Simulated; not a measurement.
# Simulated STM of Pt(111)-(2x1)-Ge surface alloy, part 3 of 3

Aim: Tersoff-Hamann images and vacuum spectra of Pt(111)-(2x1)-Ge surface alloy.

Plane-wave DFT, r2SCAN, built-in PAW (the session's first sound run).

So far, work function, upper face (eV): step 2 (relaxing the slab) 5.03; step 3 (band densities for the images) 5.05.

## 4. A changed input

Level of this step: plane-wave DFT, r2SCAN, built-in PAW; Tersoff-Hamann images.

A run with a changed input: it repeats the earlier run that gave the images with kpoints.mp_grid.grid from [12, 24, 1] to [3, 6, 1]; its output block differs too.

Input file input.yaml:

```yaml
crystal:
  lattice:
    - [5.5437171645, 0.0, 0.0]
    - [1.3859292911, 2.4004999479, 0.0]
    - [0.0, 0.0, 24.0896391657]
  atoms:
    - { symbol: Pt, position: [0.0, 0.0, 0.3528487887] }
    - { symbol: Pt, position: [0.5, 0.0, 0.3528487887] }
    - { symbol: Pt, position: [0.16666667, 0.33333333, 0.446798434] }
    - { symbol: Pt, position: [0.66666667, 0.33333333, 0.446798434] }
    - { symbol: Pt, position: [0.330228995, 0.6694128773, 0.5482455042] }
    - { symbol: Pt, position: [0.828128557, 0.6729381119, 0.5391892754] }
    - { symbol: Pt, position: [-0.0831036479, 0.0850811016, 0.636299774] }
    - { symbol: Ge, position: [0.4416759716, 0.0578540102, 0.6372706638] }
kpoints:
  mp_grid: { grid: [3, 6, 1] }
hamiltonian:
  xc: r2scan
scf:
  occupations: { method: fermi_dirac, width: 0.05 }
  convergence: { dr2_threshold: 1.0e-09 }
  n_extra_bands: 18
efield:
  axis: 3
  dipole_correction: true
  ramp_position: 0.97
  ramp_width: 0.06
output:
  band_densities: [{ e_range: [-0.7, 0] }, { e_range: [0, 0.7] }]
  write_potential: true
  write_density: true
  volumetric_format: npy
```

Command:

```console
> dft run input.yaml --threads 4 --pin off --max-ram 6144MiB --backend cpu --events-out ev --progress --plain --runs-dir out
```

Numbers of over 12 decimals in the logs are rounded to 6 here.

The program printed:

```text
[...]
Crystal: 8 atoms, lattice volume = 320.578 Å³
Basis set: ecut = 500 eV, 8057 PW (Γ), exchange–correlation on 180×96×720 points (64 copies of the dense FFT grid, shifted against one another)
Bands: 88, of which v1, the nominal top of the filled ones, is band 70 counted from 1 (69 counted from 0)
Symmetry: 1 space group operations
[...]
k-points: 10 of 18 (time reversal used)
[...]
SCF iter   1: F=—  HF=-92058.906526 eV  |F-HF|=—  |Δ(HF+E_count)|=         —  Δρ=1.25e-2  dr2=2.32e0  dr2_τ=1.00e-1  ethr=1.77e-3  p=0.048 e·Å  D=2.69e-2 V/Å  ΔV_dip=-0.65 eV  dr2_dipole=6.46e-1  V_vac-E_F(+/−)=5.06/5.71 eV  ⟨swp⟩=8.4  Hψ=3888  notcnv=0  defer=50
[...]
SCF iter  19: F=-92058.870373 eV  HF=-92058.870373 eV  |F-HF|=1.06e-9  |Δ(HF+E_count)|=  1.02e-10  Δρ=1.48e-7  dr2=7.67e-10  dr2_τ=9.40e-12  ethr=1.00e-12  p=0.045 e·Å  D=2.57e-2 V/Å  ΔV_dip=-0.62 eV  dr2_dipole=2.37e-10  V_vac-E_F(+/−)=4.92/5.54 eV  ⟨swp⟩=4.4  Hψ=2108  notcnv=0
SCF 1 converged in 19 iterations: F = -92058.870373 eV  dr2 = 7.67e-10
[...]
SCF converged after 19 iterations
[...]
Free energy (F): -92058.870373 eV
[...]
Internal energy: -92058.786730 eV  (E = F + TS)
E sigma→0 (E₀):  -92058.828551 eV
Entropy (-TS):   -0.083643 eV (-10.455 meV/atom)
Fermi energy:    5.021028 eV
Dipole field:    D = 0.025638 V/Å  (p = 0.045422 e·Å, saw-weighted, corrected)
Work function:   Φ+ = 4.9247 eV   Φ− = 5.5423 eV
[...]
--- Band table (eV; the first three rows and the last of 10) ---
  k-point 0: bands = [... 66 lower, 4.7100, 4.7570, 4.8576, 4.9140, 5.0982, 5.2235, 5.3192, 5.8371, ... 14 higher]
  k-point 1: bands = [... 66 lower, 3.9795, 4.1259, 4.4557, 4.8770, 5.0531, 5.2014, 5.4998, 7.1481, ... 14 higher]
  k-point 2: bands = [... 66 lower, 4.4217, 4.6232, 4.6853, 4.9702, 5.1782, 5.4890, 6.0536, 6.9537, ... 14 higher]
  k-point 9: bands = [... 66 lower, 4.1505, 4.2178, 4.4984, 4.6320, 4.6909, 4.7337, 5.0013, 5.3852, ... 14 higher]
--- Band densities, each state counted as filled ---
  window                                       electrons  max residual (eV)  cut levels
  e_range: [-0.7, 0]                            7.111111             1.9e-6           0
  e_range: [0, 0.7]                             4.666667             1.4e-5           0
```

It took 35 s on 4 threads of Arm Neoverse V2, shared host; peak memory 1.7 GiB.

```tsv
quantity	this run	earlier run	difference
work function, upper face (eV)	4.925	5.049	-0.12
work function, lower face (eV)	5.542	5.743	-0.20
dipole along the normal (e·Å)	0.04542	0.05107	-0.0056
decay constant at -0.7 V (Å⁻¹)	1.363	1.298	0.065
corrugation at -0.7 V, setpoint from 3 Å (Å)	0.3067	0.3524	-0.046
decay constant at +0.7 V (Å⁻¹)	1.194	1.224	-0.031
corrugation at +0.7 V, setpoint from 3 Å (Å)	0.3574	0.3793	-0.022
```

What moves beyond 0.01 in its unit (for the dipole 0.5 % and 5e-5 e·Å, for corrugations under 0.1 Å a tenth of their size): dipole along the normal (-0.00565 e·Å), work function, lower face (-0.201 eV), work function, upper face (-0.124 eV), decay constant at -0.7 V (+0.0649 Å⁻¹) and corrugation at -0.7 V, setpoint from 3 Å (-0.0457 Å), among others.

The change shows in the results, which are not taken further.

## 5. Varying the input

An input spoilt on purpose, to show how the run answers: it repeats the earlier run that gave the images with efield.ramp_width from 0.06 to 0.9, and scf.max_iter set to 75; its output block differs too.

input.yaml: that of step 4 with these lines changed.

```diff
@@ -15,3 +15,3 @@
 kpoints:
-  mp_grid: { grid: [3, 6, 1] }
+  mp_grid: { grid: [12, 24, 1] }
 hamiltonian:
@@ -22,2 +22,3 @@
   n_extra_bands: 18
+  max_iter: 75
 efield:
@@ -26,3 +27,3 @@
   ramp_position: 0.97
-  ramp_width: 0.06
+  ramp_width: 0.9
 output:
```

The program printed:

```text
scf.n_extra_bands = 18 over 70 filled bands (N_el = 140.0): the run solves 88 bands
Engine: dft, aarch64-unknown-linux-gnu
Pseudopotentials: kind: paw
Pseudopotential: Pt, paw, valence charge 18, recommended cutoff 500 eV (meta_gga), Pt.paw
Pseudopotential: Ge, paw, valence charge 14, recommended cutoff 500 eV (meta_gga), Ge.paw
Functional definition: r2SCAN
  parameter k0 = 0.174
  parameter k1 = 0.065
  parameter a1 = 4.9479
  exchange = r2scan_x(k0 = k0, k1 = k1, a1 = a1)
  correlation = r2scan_c
Crystal: 8 atoms, lattice volume = 320.578 Å³
Basis set: ecut = 500 eV, 8057 PW (Γ), exchange–correlation on 180×96×720 points (64 copies of the dense FFT grid, shifted against one another)
Bands: 88, of which v1, the nominal top of the filled ones, is band 70 counted from 1 (69 counted from 0)
Symmetry: 1 space group operations
Space group: P1 (ITA 1), of the structure as read, at distance tolerance 6.8e-5 Å
k-points: 146 of 288 (time reversal used)
Non-local potential: Pt, projectors of the file, l = 0: 3, l = 1: 2, l = 2: 2, l = 3: 1
Non-local potential: Ge, projectors of the file, l = 0: 2, l = 1: 2, l = 2: 3, l = 3: 1
PAW form: soft (Blöchl's): semilocal exchange-correlation on the pseudo side does not see the compensation charge
PAW frozen core: Pt, regenerated for the run's functional (the file was generated under x = pbe(κ = 0.804, μ = 0.219515), c = pbe(β = 0.066725))
PAW frozen core: Ge, regenerated for the run's functional (the file was generated under x = pbe(κ = 0.804, μ = 0.219515), c = pbe(β = 0.066725))
PAW one-centre angular grid: Pt, 590 points (default); XC on 160 Gauss nodes
PAW one-centre angular grid: Ge, 590 points (default); XC on 160 Gauss nodes
Initial density: superposition of atomic densities (neutral atoms: chi_scale 0, normalization atom), corrected by the library's trained network
Initial wavefunctions: pseudopotential atomic-orbital guess
Functional: x = r2scan, c = r2scan; τ floored in thin density (d = 2e-4 eV/Å³)
Error: efield: ion 0 (Pt) at fractional coordinate 0.3528 along the field axis lies inside the sawtooth ramp with 2 of the planes that the density is read on at each end, [0.9589, 0.8811] — the ramp must sit in vacuum (an ion there feels the fictitious reversed slope); set or move the ramp (efield.ramp_position / ramp_width) or move the geometry
```

It took 0.69 s on 4 threads; peak memory 2 GiB.

The program refused the input before any cycle.

The program's message: “Error: efield: ion 0 (Pt) at fractional coordinate 0.3528 along the field axis lies inside the sawtooth ramp with 2 of the planes that the density is read on at each end, [0.9589, 0.8811] — the ramp m …”

The fault put into the input: a ramp so wide that it reaches the atoms.

## 6. Summary of results

```json
{"work function": "5.05 eV", "filled states, sample bias -0.2 V, setpoint the mean density at 3 Å": "corrugation 0.50 Å, highest over Pt", "filled states, sample bias -0.2 V, setpoint the mean density at 4.5 Å": "corrugation 0.39 Å, highest over Pt", "filled states, sample bias -0.7 V, setpoint the mean density at 3 Å": "corrugation 0.35 Å, highest over Pt", "filled states, sample bias -0.7 V, setpoint the mean density at 4.5 Å": "corrugation 0.24 Å, highest over Pt", "filled states, sample bias -1.5 V, setpoint the mean density at 3 Å": "corrugation 0.38 Å, highest over Pt", "filled states, sample bias -1.5 V, setpoint the mean density at 4.5 Å": "corrugation 0.24 Å, highest over Pt", "empty states, sample bias +0.2 V, setpoint the mean density at 3 Å": "corrugation 0.58 Å, highest over Pt", "empty states, sample bias +0.2 V, setpoint the mean density at 4.5 Å": "corrugation 0.51 Å, highest over Pt", "empty states, sample bias +0.7 V, setpoint the mean density at 3 Å": "corrugation 0.38 Å, highest over Pt", "empty states, sample bias +0.7 V, setpoint the mean density at 4.5 Å": "corrugation 0.26 Å, highest over Pt", "empty states, sample bias +1.5 V, setpoint the mean density at 3 Å": "corrugation 0.28 Å, highest over Pt", "empty states, sample bias +1.5 V, setpoint the mean density at 4.5 Å": "corrugation 0.17 Å, highest over Pt"}
```

What this shows: The bright spots lie over Pt in the filled states and over Pt in the empty states, with corrugations from 0.17 to 0.58 Å. Between 3 and 5 Å the density falls as exp(−2κz) with κ from 1.18 to 1.33 Å⁻¹, so the current drops by a factor of 11 to 14 per ångström. The Tersoff-Hamann model takes an s-wave tip and leaves out forces between tip and sample. The in-plane cell was held at the value typed in, not relaxed. Spin-orbit coupling is left out, which matters for the bands of elements this heavy.

[Logs are printed without paths, hosts, clocks, repeated set-up lines and the standing remarks that a program may print on its own settings, such as how far it seeks lower states.]

[Hosts, paths, dates, database ids (printed as entryN), source tags and the programs' standing remarks are cut or masked in the printed files.]
